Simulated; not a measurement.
Consider TiI2 (1T sheet).

The cell holds 3 atoms: 1 Ti and 2 I. Its edges and angles: a = 3.842 Å, b = 3.842 Å, c = 30.583 Å, α = 90.0°, β = 90.0°, γ = 120.0°. Vacuum lies along c.

```xyz
3
Lattice="0.0000 2.7169 2.7169 2.7169 -2.7169 0.0000 17.6570 17.6570 -17.6570" Properties=species:S:1:pos:R:3
Ti    5.5978    5.5978   -5.5978
I     8.4280    5.7111   -5.7111
I     5.4845    5.4845   -2.7676
```

The structure was relaxed with PBE. The structure was generated from a model, not taken from a measurement. The runs that relaxed it are not among those shown. The program's search for lower electronic states was switched off, so nothing shows that the state found is the lowest. Spin-orbit coupling is left out unless a run names it. PAW set soft_2, made with PBE.

A constrained-RPA run (non-magnetic PBE; Ti t2g, bands v1 to c2, 6×6×1 mesh, medium accuracy) builds 3 functions on bands 1.8 eV wide, with 2.0 electrons in the window. The bare on-site interaction is 13.3 eV and the bare J 0.45 eV.

Q: What U and J survive the screening?

On the Ti t2g shell, U = 3.57 eV (27 % of the bare value), U′ = 2.87 eV, J = 0.33 eV.

The parent state is non-magnetic and the interaction static (zero frequency); U depends on the window and the orbitals, so it belongs to this model alone.

Run time: 4.4 min on 4 threads of Arm Neoverse V2, shared host (SCF and constrained RPA, PBE, TiI2, 3 atoms, k-mesh 6×6×1, cutoff 420 eV, screening k-mesh 6×6×1).

[Paths, hosts, dates, memory and timing lines, banners, echoed tables and standing remarks are left out of the program output.]

[Logs are printed without paths, hosts, clocks, repeated set-up lines and the standing remarks that a program may print on its own settings, such as how far it seeks lower states.]

[Runs of the session that timed out or met a known fault of the program may be left out.]

[Hosts, paths, dates, database ids (printed as entryN), source tags and the programs' standing remarks are cut or masked in the printed files.]
